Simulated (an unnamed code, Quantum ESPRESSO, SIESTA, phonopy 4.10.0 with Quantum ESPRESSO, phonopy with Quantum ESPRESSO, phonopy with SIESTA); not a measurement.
**RbH3Pb (Pm-3m): what a setting does to phonons from forces**

Aim: how the phonons of RbH3Pb (Pm-3m) from displaced cells move with one setting.

Calculated with Quantum ESPRESSO 7.5; DFT LDA, scalar-relativistic, plane waves, JTH PAW pseudopotentials (first level).

The structure was built from a prototype and need not be the compound's stable phase.

**1. The starting structure**

Symmetry: Pm-3m, No. 221, cubic system. The conventional cell has a = 4.978 Å, b = 4.978 Å, c = 4.978 Å, α = 90.00°, β = 90.00°, γ = 90.00°. Rb has 12 H at 3.52 Å nearest. Pb has 6 H at 2.49 Å nearest. H has 2 Pb at 2.49 Å nearest. Farther neighbours are not listed.

**2. A probe with smearing**

A cheap run with smearing and empty bands tells whether the crystal has a gap, which sets the smearing width and the k meshes later on.

This step: DFT LDA, scalar-relativistic, plane waves, PAW; PAW set soft_1 (unnamed code).

Input file input.yaml:

```yaml
crystal:
  lattice:
    - [4.9784, 0.0, 0.0]
    - [0.0, 4.9784, 0.0]
    - [0.0, 0.0, 4.9784]
  atoms:
    - { symbol: Rb, position: [0.0, 0.0, 0.0] }
    - { symbol: Pb, position: [0.5, 0.5, 0.5] }
    - { symbol: H, position: [0.5, 0.5, 0.0] }
    - { symbol: H, position: [0.5, 0.0, 0.5] }
    - { symbol: H, position: [0.0, 0.5, 0.5] }
kpoints:
  mp_grid: { grid: [4, 4, 4] }
hamiltonian:
  xc: lda
  pseudopotentials: { kind: paw, paw: { folder: soft_1 }, xc_functional: pbe }
scf:
  occupations: { method: gaussian, width: 0.1 }
output:
  forces: true
  stress: true
  eigenvalues: true
```

The run is started by

```console
$ dft run input.yaml --threads 2 --pin off --max-ram 5120MiB --backend cpu --events-out ev --progress --plain --runs-dir out
```

Numbers of over 12 decimals in the logs are rounded to 6 here.

Log:

```text
Engine: dft, x86_64-unknown-linux-gnu
Pseudopotentials: kind: paw
Pseudopotential: Rb, paw, valence charge 9, recommended cutoff 420 eV (normal), soft_1/Rb.paw
Pseudopotential: Pb, paw, valence charge 14, recommended cutoff 420 eV (normal), soft_1/Pb.paw
Pseudopotential: H, paw, valence charge 1, recommended cutoff 420 eV (normal), soft_1/H.paw
Functional definition: SPW92
  exchange = slater_x
  correlation = pw_c
Crystal: 5 atoms, lattice volume = 123.387 Å³
Basis set: ecut = 420 eV, 2469 PW (Γ)
Bands: 18, of which v1, the nominal top of the filled ones, is band 13 counted from 1 (12 counted from 0)
Symmetry: 48 space group operations
Space group: Pm-3m (ITA 221), of the structure as read, at distance tolerance 5.0e-5 Å
k-points: 10 of 64
Non-local potential: Rb, projectors of the file, l = 0: 3, l = 1: 2, l = 2: 2
Non-local potential: Pb, projectors of the file, l = 0: 2, l = 1: 2, l = 2: 2, l = 3: 1
[...]
--- Forces (eV/Å), atoms counted from 1 ---
  atom   1  Rb     0.00000000    -0.00000000     0.00000000
  atom   2  Pb     0.00000000    -0.00000000    -0.00000000
  atom   3  H     -0.00000000     0.00000000     0.00000000
  atom   4  H     -0.00000000    -0.00000000     0.00000000
  atom   5  H      0.00000000    -0.00000000     0.00000000
  max |Σ_I F_I| component: 4.46e-29 eV/Å
--- Stress (GPa, compression-positive) ---
       -4.726178       0.000000       0.000000
        0.000000      -4.726178       0.000000
        0.000000       0.000000      -4.726178
  P = ⅓ Tr σ = -4.7262 GPa (-47.262 kbar)
--- Band table (eV; the first three rows and the last of 10) ---
  k-point 0: bands = [... 9 lower, -5.8122, 1.7803, 1.7803, 2.7620, 3.7761, 3.7761, 3.7761, 8.2325, ... 1 higher]
  k-point 1: bands = [... 9 lower, -5.6297, 0.3255, 1.8716, 2.6483, 3.8176, 3.8176, 6.2213, 7.4140, ... 1 higher]
  k-point 2: bands = [... 9 lower, -5.4201, -0.6089, 1.9718, 2.9191, 3.8571, 3.8571, 6.4776, 6.8318, ... 1 higher]
  k-point 9: bands = [... 9 lower, -4.8188, -0.2690, -0.2690, -0.2690, 6.5375, 6.5375, 6.5375, 8.4522, ... 1 higher]
[key lines of the parts left out:]
SCF converged after 7 iterations
Free energy (F): -14820.523518 eV
Fermi energy:    3.347137 eV
```

It took 2.2 s on 2 threads of Intel Xeon at 2.50GHz (Skylake/Cascade Lake), shared host; peak memory 0.35 GiB.

Numbers from this step:

* pressure: -4.726 GPa
* gap on the k-mesh: 0.8570 eV
* volume per atom: 24.68 Å³

A gap of 0.86 eV opens on this mesh, so the crystal is taken as an insulator; the start stands at -4.7 GPa.

**3. The level's own cell, Quantum ESPRESSO LDA**

A level has its own equilibrium cell, which is sought here; levels that aren't relaxed below take the first one's cell. Plane waves with JTH PAW potentials: the basis doesn't move with the atoms and converges with the cutoff.

This step: DFT LDA, scalar-relativistic, plane waves, JTH PAW pseudopotentials (Quantum ESPRESSO 7.5).

Input file relax.py:

```python
import os
import numpy as np
from ase.io import read, write
from ase.calculators.espresso import Espresso, EspressoProfile
from ase.constraints import FixSymmetry
from ase.optimize import BFGS
from ase.filters import FrechetCellFilter

def calculator(label):
    return Espresso(profile=EspressoProfile(command='mpirun -n 2 pw.x -nk 2', pseudo_dir=os.path.abspath('pseudo')), directory=label,
                    pseudopotentials={'Rb': 'Rb.upf', 'Pb': 'Pb.upf', 'H': 'H.upf'}, kpts=(6, 6, 6),
                    input_data=dict(ecutwfc=54.0, ecutrho=270.0, occupations='smearing', smearing='gaussian', degauss=0.002, conv_thr=1e-10,
                                    mixing_beta=0.7, electron_maxstep=200, tprnfor=True, tstress=True))

atoms = read('POSCAR')
atoms.set_constraint(FixSymmetry(atoms, symprec=1e-3))
atoms.calc = calculator('relax')
opt = BFGS(FrechetCellFilter(atoms), trajectory='relax.traj')
if not opt.run(fmax=0.002, steps=80):
    raise RuntimeError('relaxation not converged')
print('cell', atoms.cell.cellpar().round(4), 'volume per atom', round(atoms.get_volume() / len(atoms), 4))
```

Input file POSCAR:

```
Rb Pb H 
 1.0000000000000000
     4.9783999999999997    0.0000000000000000    0.0000000000000000
     0.0000000000000000    4.9783999999999997    0.0000000000000000
     0.0000000000000000    0.0000000000000000    4.9783999999999997
 Rb  Pb  H  
   1   1   3
Direct
  0.0000000000000000  0.0000000000000000  0.0000000000000000
  0.5000000000000000  0.5000000000000000  0.5000000000000000
  0.5000000000000000  0.5000000000000000  0.0000000000000000
  0.5000000000000000  0.0000000000000000  0.5000000000000000
  0.0000000000000000  0.5000000000000000  0.5000000000000000
```

The run is started by

```console
$ python relax.py
```

Log:

```text
[clock times left out]
Step          Energy          fmax
BFGS:    0   -14752.669537        0.802968
BFGS:    1   -14752.696348        0.791677
BFGS:    2   -14753.091597        0.553070
BFGS:    3   -14753.322898        0.242981
BFGS:    4   -14753.370163        0.020447
BFGS:    5   -14753.371134        0.004626
BFGS:    6   -14753.371052        0.000016
cell [ 4.4525  4.4525  4.4525 90.     90.     90.    ] volume per atom 17.6534
```

Hardware: 2 MPI ranks.

Relaxation path:

```csv
step,energy less that of the first step (eV),volume (Å³)
1,0.0000,123.39
2,-0.0268,122.54
3,-0.4221,108.68
4,-0.6534,96.39
5,-0.7006,87.74
6,-0.7016,88.39
7,-0.7015,88.27
```

```csv
"conventional cell, symmetrised",before,after,change
a (Å),4.978,4.452,-10.6 %
b (Å),4.978,4.452,-10.6 %
c (Å),4.978,4.452,-10.6 %
volume (Å³/atom),24.68,17.65,-28.5 %
```

The relaxed structure:

```cif
data_structure
_symmetry_space_group_name_H-M 'P 1'
_symmetry_Int_Tables_number 1
_cell_length_a 4.4525
_cell_length_b 4.4525
_cell_length_c 4.4525
_cell_angle_alpha 90.000
_cell_angle_beta 90.000
_cell_angle_gamma 90.000
_cell_volume 88.27
loop_
_atom_site_label
_atom_site_type_symbol
_atom_site_fract_x
_atom_site_fract_y
_atom_site_fract_z
_atom_site_occupancy
Rb1 Rb 0.00000 0.00000 0.00000 1
Pb2 Pb 0.50000 0.50000 0.50000 1
H3 H 0.50000 0.50000 0.00000 1
H4 H 0.50000 0.00000 0.50000 1
H5 H 0.00000 0.50000 0.50000 1
```

Numbers from this step:

- volume per atom: 17.65 Å³

The cutoff is raised for this step, since the stress converges more slowly than the forces and a low one would shrink the cell.

**4. Displaced cells, Quantum ESPRESSO LDA (own cell)**

At the zone centre all cells move alike, so single atoms of the unit cell are moved, by 0.02 Å along the few directions that symmetry leaves unlike. A plane-wave run of another program serves as the yardstick of the series.

Input file forces.py:

```python
import os
import numpy as np
from ase.io import read, write
from ase.calculators.espresso import Espresso, EspressoProfile
from glob import glob

def calculator(label):
    return Espresso(profile=EspressoProfile(command='mpirun -n 2 pw.x -nk 2', pseudo_dir=os.path.abspath('pseudo')), directory=label,
                    pseudopotentials={'Rb': 'Rb.upf', 'Pb': 'Pb.upf', 'H': 'H.upf'}, kpts=(6, 6, 6),
                    input_data=dict(ecutwfc=40.0, ecutrho=200.0, occupations='smearing', smearing='gaussian', degauss=0.002, conv_thr=1e-10,
                                    mixing_beta=0.7, electron_maxstep=200, tprnfor=True, tstress=False))

forces = []
for name in sorted(glob('POSCAR-*')):
    atoms = read(name, format='vasp')
    atoms.calc = calculator(name.replace('POSCAR', 'disp'))
    forces.append(atoms.get_forces())
    print(name, 'energy', round(atoms.get_potential_energy(), 6), 'eV  largest force', round(float(abs(forces[-1]).max()), 5), 'eV/A', flush=True)
np.save('forces.npy', np.array(forces))
```

Input file POSCAR:

```
Rb Pb H 
 1.0000000000000000
     4.4524518000000022    0.0000000000000000    0.0000000000000000
     0.0000000000000000    4.4524518000000022    0.0000000000000000
     0.0000000000000000    0.0000000000000000    4.4524518000000022
 Rb  Pb  H  
   1   1   3
Direct
  0.0000000000000000  0.0000000000000000  0.0000000000000000
  0.5000000000000000  0.5000000000000000  0.5000000000000000
  0.5000000000000000  0.5000000000000000  0.0000000000000000
  0.5000000000000000  0.0000000000000000  0.5000000000000000
  0.0000000000000000  0.5000000000000000  0.5000000000000000
```

Input file displace.py:

```python
import phonopy
from phonopy.interface.calculator import read_crystal_structure, write_supercells_with_displacements

cell, info = read_crystal_structure('POSCAR', interface_mode='vasp')
ph = phonopy.Phonopy(cell, supercell_matrix=[1, 1, 1], primitive_matrix='P')
ph.generate_displacements(distance=0.02)
write_supercells_with_displacements('vasp', ph.supercell, ph.supercells_with_displacements)
ph.save('phonopy_disp.yaml')
print(len(ph.supercells_with_displacements), 'displaced supercells of', len(ph.supercell), 'atoms')
```

The run is started by

```console
$ python displace.py
$ python forces.py
```

Log:

```text
POSCAR-001 energy -14753.340147 eV  largest force 0.02406 eV/A
POSCAR-002 energy -14753.340167 eV  largest force 0.05057 eV/A
POSCAR-003 energy -14753.340822 eV  largest force 0.07332 eV/A
```

The largest force components lie between 0.024 and 0.073 eV/Å. The forces are taken at 40 Ry, well under the cutoff of the relaxation, so they carry a larger basis error.

**5. Force constants by phonopy, Quantum ESPRESSO LDA (own cell)**

Forces over shifts give the constants, symmetry fills in the rest, and the drift of the forces is removed so that the acoustic modes vanish at Γ.

Input file phonons.py:

```python
import numpy as np
import phonopy

ph = phonopy.load('phonopy_disp.yaml', produce_fc=False, is_nac=False)
f = np.load('forces.npy')
ph.forces = f - f.mean(axis=1, keepdims=True)
ph.produce_force_constants()
ph.symmetrize_force_constants()
ph.run_qpoints([[0, 0, 0]])
print('THz', np.round(ph.qpoints.frequencies[0], 3))
ph.set_irreps([0, 0, 0], degeneracy_tolerance=0.05)
ph.show_irreps()
```

The run is started by

```console
$ python phonons.py
```

Log:

```text
THz [-36.556 -36.556 -36.556  -6.869  -6.869  -6.869  -0.     -0.      0.
   1.88    1.88    1.88   11.358  11.358  11.358]

-------------------------------
  Irreducible representations
-------------------------------
q-point: [0. 0. 0.]
Point group: m-3m
Point group at q-point: m-3m

Original rotation matrices:

     1         2         3         4         5         6
 --------  --------  --------  --------  --------  --------
  1  0  0  -1  0  0   0 -1  0   0  1  0  -1  0  0   1  0  0
  0  1  0   0 -1  0   1  0  0  -1  0  0   0 -1  0   0  1  0
  0  0  1   0  0 -1   0  0  1   0  0 -1   0  0  1   0  0 -1

     7         8         9        10        11        12
 --------  --------  --------  --------  --------  --------
  0  1  0   0 -1  0   1  0  0  -1  0  0   0 -1  0   0  1  0
 -1  0  0   1  0  0   0 -1  0   0  1  0  -1  0  0   1  0  0
  0  0  1   0  0 -1   0  0 -1   0  0  1   0  0 -1   0  0  1

    13        14        15        16        17        18
 --------  --------  --------  --------  --------  --------
 -1  0  0   1  0  0   0  1  0   0 -1  0   0  0  1   0  0 -1
  0  1  0   0 -1  0   1  0  0  -1  0  0   1  0  0  -1  0  0
  0  0 -1   0  0  1   0  0 -1   0  0  1   0  1  0   0 -1  0

    19        20        21        22        23        24
 --------  --------  --------  --------  --------  --------
  0  0  1   0  0 -1   0  0  1   0  0 -1   0  0  1   0  0 -1
  0 -1  0   0  1  0  -1  0  0   1  0  0   0  1  0   0 -1  0
  1  0  0  -1  0  0   0 -1  0   0  1  0  -1  0  0   1  0  0

    25        26        27        28        29        30
 --------  --------  --------  --------  --------  --------
  0  0 -1   0  0  1   0  0 -1   0  0  1   0  0 -1   0  0  1
  1  0  0  -1  0  0   0 -1  0   0  1  0  -1  0  0   1  0  0
  0 -1  0   0  1  0  -1  0  0   1  0  0   0  1  0   0 -1  0

    31        32        33        34        35        36
 --------  --------  --------  --------  --------  --------
  0  0 -1   0  0  1   0  1  0   0 -1  0   1  0  0  -1  0  0
[...]
37        38        39        40        41        42
 --------  --------  --------  --------  --------  --------
[...]
43        44        45        46        47        48
 --------  --------  --------  --------  --------  --------
[...]
Transformation matrix:

 1.000  0.000  0.000
 0.000  1.000  0.000
 0.000  0.000  1.000

Rotation matrices after transformation matrix:

     E         i        C4        S4       C4^2       sgh
 --------  --------  --------  --------  --------  --------
[...]
C4        S4       C4^2       sgh       C2        sgd
 --------  --------  --------  --------  --------  --------
[...]
C4^2       sgh       C2        sgd       C3        S6
 --------  --------  --------  --------  --------  --------
[...]
C2        sgd       C3        S6        C4        S4
 --------  --------  --------  --------  --------  --------
[...]
C3        S6        C2        sgd       C3        S6
 --------  --------  --------  --------  --------  --------
[...]
C4        S4        C3        S6        C4        S4
 --------  --------  --------  --------  --------  --------
[...]
0  1  0   0 -1  0   0  0  1   0  0 -1   0  0  1   0  0 -1
  1  0  0  -1  0  0   1  0  0  -1  0  0   0 -1  0   0  1  0

    C3        S6        C2        sgd       C3        S6
 --------  --------  --------  --------  --------  --------
  0 -1  0   0  1  0  -1  0  0   1  0  0   0 -1  0   0  1  0
  0  0  1   0  0 -1   0  0  1   0  0 -1   0  0 -1   0  0  1
 -1  0  0   1  0  0   0  1  0   0 -1  0   1  0  0  -1  0  0

    C2        sgd       C3        S6        C4        S4
 --------  --------  --------  --------  --------  --------
 -1  0  0   1  0  0   0  1  0   0 -1  0   1  0  0  -1  0  0
  0  0 -1   0  0  1   0  0 -1   0  0  1   0  0 -1   0  0  1
  0 -1  0   0  1  0  -1  0  0   1  0  0   0  1  0   0 -1  0

Character table:

  1 ( -36.556): T1u
    ( 3,   0.0) ( 3, 180.0) ( 1,   0.0) ( 1, 180.0) ( 1, 180.0) ( 1,   0.0)
    ( 1,   0.0) ( 1, 180.0) ( 1, 180.0) ( 1,   0.0) ( 1, 180.0) ( 1,   0.0)
    ( 1, 180.0) ( 1,   0.0) ( 1, 180.0) ( 1,   0.0) ( 0,   0.0) ( 0,   0.0)
    ( 1, 180.0) ( 1,   0.0) ( 0,   0.0) ( 0,   0.0) ( 1,   0.0) ( 1, 180.0)
    ( 0,   0.0) ( 0,   0.0) ( 1, 180.0) ( 1,   0.0) ( 0,   0.0) ( 0,   0.0)
    ( 1,   0.0) ( 1, 180.0) ( 0,   0.0) ( 0,   0.0) ( 1,   0.0) ( 1, 180.0)
    ( 0,   0.0) ( 0,   0.0) ( 1, 180.0) ( 1,   0.0) ( 0,   0.0) ( 0,   0.0)
    ( 1, 180.0) ( 1,   0.0) ( 0,   0.0) ( 0,   0.0) ( 1,   0.0) ( 1, 180.0)

  4 (  -6.869): T2u
    ( 3,   0.0) ( 3, 180.0) ( 1, 180.0) ( 1,   0.0) ( 1, 180.0) ( 1,   0.0)
    ( 1, 180.0) ( 1,   0.0) ( 1, 180.0) ( 1,   0.0) ( 1,   0.0) ( 1, 180.0)
    ( 1, 180.0) ( 1,   0.0) ( 1,   0.0) ( 1, 180.0) ( 0,   0.0) ( 0,   0.0)
    ( 1,   0.0) ( 1, 180.0) ( 0,   0.0) ( 0,   0.0) ( 1, 180.0) ( 1,   0.0)
    ( 0,   0.0) ( 0,   0.0) ( 1,   0.0) ( 1, 180.0) ( 0,   0.0) ( 0,   0.0)
    ( 1, 180.0) ( 1,   0.0) ( 0,   0.0) ( 0,   0.0) ( 1, 180.0) ( 1,   0.0)
    ( 0,   0.0) ( 0,   0.0) ( 1,   0.0) ( 1, 180.0) ( 0,   0.0) ( 0,   0.0)
    ( 1,   0.0) ( 1, 180.0) ( 0,   0.0) ( 0,   0.0) ( 1, 180.0) ( 1,   0.0)

  7 (  -0.000): T1u
[...]
10 (   1.880): T1u
[...]
13 (  11.358): T1u
    ( 3,   0.0) ( 3, 180.0) ( 1,   0.0) ( 1, 180.0) ( 1, 180.0) ( 1,   0.0)
    ( 1,   0.0) ( 1, 180.0) ( 1, 180.0) ( 1,   0.0) ( 1, 180.0) ( 1,   0.0)
    ( 1, 180.0) ( 1,   0.0) ( 1, 180.0) ( 1,   0.0) ( 0,   0.0) ( 0,   0.0)
    ( 1, 180.0) ( 1,   0.0) ( 0,   0.0) ( 0,   0.0) ( 1,   0.0) ( 1, 180.0)
    ( 0,   0.0) ( 0,   0.0) ( 1, 180.0) ( 1,   0.0) ( 0,   0.0) ( 0,   0.0)
    ( 1,   0.0) ( 1, 180.0) ( 0,   0.0) ( 0,   0.0) ( 1,   0.0) ( 1, 180.0)
    ( 0,   0.0) ( 0,   0.0) ( 1, 180.0) ( 1,   0.0) ( 0,   0.0) ( 0,   0.0)
    ( 1, 180.0) ( 1,   0.0) ( 0,   0.0) ( 0,   0.0) ( 1,   0.0) ( 1, 180.0)
```

Numbers from this step:

| Quantity | Value |
| --- | --- |
| highest optical zone-centre mode (no LO-TO term) | 378.9 cm⁻¹ |
| lowest optical zone-centre mode | -1219 cm⁻¹ |

No LO-TO term; unit eigenvectors of the mass-weighted matrix. The modes at Γ (shares of kinetic energy by element, %) (negative means imaginary):

```csv
mode,frequency (cm⁻¹),symmetry,Rb %,Pb %,H %
1,-1219.4,T1u,0,0,100
2,-1219.4,T1u,0,0,100
3,-1219.4,T1u,0,0,100
4,-229.1,T2u,0,0,100
5,-229.1,T2u,0,0,100
6,-229.1,T2u,0,0,100
7,0.0,T1u,29,70,1
8,0.0,T1u,29,70,1
9,0.0,T1u,29,70,1
10,62.7,T1u,71,29,0
11,62.7,T1u,71,29,0
12,62.7,T1u,71,29,0
13,378.9,T1u,0,1,99
14,378.9,T1u,0,1,99
15,378.9,T1u,0,1,99
```

Displacements in mode 3 (-1219.4 cm⁻¹), the largest set to 1:
```
Rb1  0.00  0.00  0.00
Pb2  0.00  0.00  0.00
H3   0.00  0.02  1.00
H4   0.00 -0.13 -0.17
H5   0.00  0.02 -0.17
```

Displacements in mode 4 (-229.1 cm⁻¹), the largest set to 1:
```
Rb1  0.00  0.00  0.00
Pb2  0.00  0.00  0.00
H3   1.00 -0.01  0.00
H4  -1.00  0.00 -0.01
H5   0.00  0.01  0.01
```

The lowest optical mode at Γ is imaginary, 1219i cm⁻¹.

**6. Displaced cells, cutoff 600 Ry**

The cutoff sets the plane-wave basis or, with atomic orbitals, the real-space grid on which the energy ripples as atoms move; second derivatives magnify both errors, so it is scanned. Strictly confined atomic orbitals (TZP) keep the basis small; forces then carry an error of the basis and a ripple from the real-space grid.

This step: DFT LDA, numerical atomic orbitals (TZP), PseudoDojo norm-conserving pseudopotentials converted to PSML (SIESTA 5.4.2).

Input file forces.py:

```python
import os
import numpy as np
from ase.io import read, write
from ase.units import Rydberg
from ase.calculators.siesta import Siesta
from ase.calculators.siesta.parameters import Species
from glob import glob

def calculator(label):
    return Siesta(label='siesta', directory=label, command='mpirun -n 2 siesta < PREFIX.fdf > PREFIX.out', xc='PW92', basis_set='TZP',
                  energy_shift=0.005 * Rydberg, mesh_cutoff=600 * Rydberg, spin='non-polarized', pseudo_path=os.path.abspath('pseudo'), symlink_pseudos=True,
                  species=[Species(symbol=e, basis_set='TZP', pseudopotential=e + '.psml') for e in ['Rb', 'Pb', 'H']],
                  fdf_arguments={'kgrid.MonkhorstPack': ['6 0 0 0.0', '0 6 0 0.0', '0 0 6 0.0'], 'SCF.DM.Tolerance': 1e-6, 'MaxSCFIterations': 200, 'SCF.MustConverge': True,
                                 'ElectronicTemperature': '0.01 eV', 'SCF.Mixer.Weight': 0.2, 'SCF.Mixer.History': 8, 'Diag.ParallelOverK': True})

forces = []
for name in sorted(glob('POSCAR-*')):
    atoms = read(name, format='vasp')
    atoms.calc = calculator(name.replace('POSCAR', 'disp'))
    forces.append(atoms.get_forces())
    print(name, 'energy', round(atoms.get_potential_energy(), 6), 'eV  largest force', round(float(abs(forces[-1]).max()), 5), 'eV/A', flush=True)
np.save('forces.npy', np.array(forces))
```

POSCAR is that of step 4.

displace.py is that of step 4.

The run is started by

```console
$ python displace.py
$ python forces.py
```

Log:

```text
POSCAR-001 energy -2695.160887 eV  largest force 0.02836 eV/A
POSCAR-002 energy -2695.160837 eV  largest force 0.03534 eV/A
POSCAR-003 energy -2695.161408 eV  largest force 0.04483 eV/A
```

The largest force components lie between 0.028 and 0.045 eV/Å.

(Part 1 of 3 ends here.)

[Host names and launcher messages were left out of these logs when they were recorded.]

[Logs are printed without paths, hosts, clocks, repeated set-up lines and the standing remarks that a program may print on its own settings, such as how far it seeks lower states.]

[Hosts, paths, dates, database ids (printed as entryN), source tags and the programs' standing remarks are cut or masked in the printed files.]
